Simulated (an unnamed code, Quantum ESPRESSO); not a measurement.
The system is BaHF, space group P-6m2.

```yaml
crystal:
  lattice:
    - [4.21002, 0.00000, 0.00000]
    - [-2.10501, 3.64598, 0.00000]
    - [0.00000, 0.00000, 3.86184]
  atoms:
    - { symbol: Ba, position: [0.00000, 0.00000, 0.16667] }
    - { symbol: F, position: [0.33333, 0.66667, 0.16667] }
    - { symbol: H, position: [0.66667, 0.33333, 0.66667] }
```

Method: DFT LDA, scalar-relativistic, plane waves, norm-conserving pseudopotentials of its library (PseudoDojo's, some remade) (unnamed code). Settings: cutoff 1142.88 eV, 10×10×4 k-mesh, fixed occupations, PseudoDojo norm-conserving pseudopotentials potentials.

The structure was built from a prototype and need not be the compound's stable phase.

Question: What does the calculation give for the static dielectric tensor (ions relaxed, fixed cell)?

With one main axis (hexagonal system), two principal values must be equal and the third, along that axis, is free. Polar modes add to the electronic screening, so the static value lies above ε∞ (3.48 on average), here by 16.04. The principal values of the static dielectric tensor (ions relaxed, fixed cell) are 14.03, 14.03 and 30.51.

Static dielectric tensor (ions relaxed, fixed cell):

```
14.03  0.00  0.00
 0.00 14.03  0.00
 0.00  0.00 30.51
```

Cost of the run (unnamed code, DFPT phonons and Raman tensors, LDA, BaHF, 3 atoms, k-mesh 10×10×4, cutoff 1142.9 eV): 2.6 min of wall time on 4 threads of Intel Xeon Platinum 8559C (Emerald Rapids), shared host.

[Host names and launcher messages were left out of these logs when they were recorded.]

[Logs are printed without paths, hosts, clocks, repeated set-up lines and the standing remarks that a program may print on its own settings, such as how far it seeks lower states.]

[Hosts, paths, dates, database ids (printed as entryN), source tags and the programs' standing remarks are cut or masked in the printed files.]

[This study's Quantum ESPRESSO runs used a patched development version (8.0dev).]
